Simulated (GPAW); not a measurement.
Entries from a set of simulations; values are calculated unless marked as measured.

**Si/Cu(100) in an electric field**

The cell holds 5 atoms: 4 Cu and 1 Si. Cell: a = 2.553 Å, b = 2.553 Å, c = 21.218 Å, α = 90.0°, β = 90.0°, γ = 90.0°. Vacuum lies along c.

- method: GPAW, PAW setups; slab in vacuum (and 2 further levels or steps)
- program: GPAW 26.7.0
- settings of one run: mode pw, cutoff 400 eV, PBE, k mesh (12, 12), fermi-dirac smearing, smearing width 0.1 eV, nbands 200, dipole on, probe 4.8 Å
- cost: 10 runs, 59 min in all on 1 thread of Arm Neoverse V2, shared host (the runs of this entry)
- notes: The in-plane lattice was kept as typed, which isn’t the functional’s own and leaves some strain; spin-orbit coupling and temperature are left out.
- work function, upper and lower face: 4.815 and 4.547 eV
- dipole along the normal: -0.00970 e Å
- induced dipole per field: 0.375 e Å per V/Å
- out-of-plane polarisability per area, α/(ε0 A): 10.4 Å

The field induces 0.375 e Å per V/Å, a polarisable thickness α/(ε0 A) of 10.4 Å beside 7.42 Å between the outermost nuclei. A perfect conductor would give the distance between its two image planes; a dielectric of thickness t gives t(1 - 1/ε). The two faces differ by 0.27 eV, the step that the slab's dipole makes (e p/(ε0 A) gives 0.27 eV), so the dipole layer is needed.

[Hosts, paths, dates, database ids (printed as entryN), source tags and the programs' standing remarks are cut or masked in the printed files.]
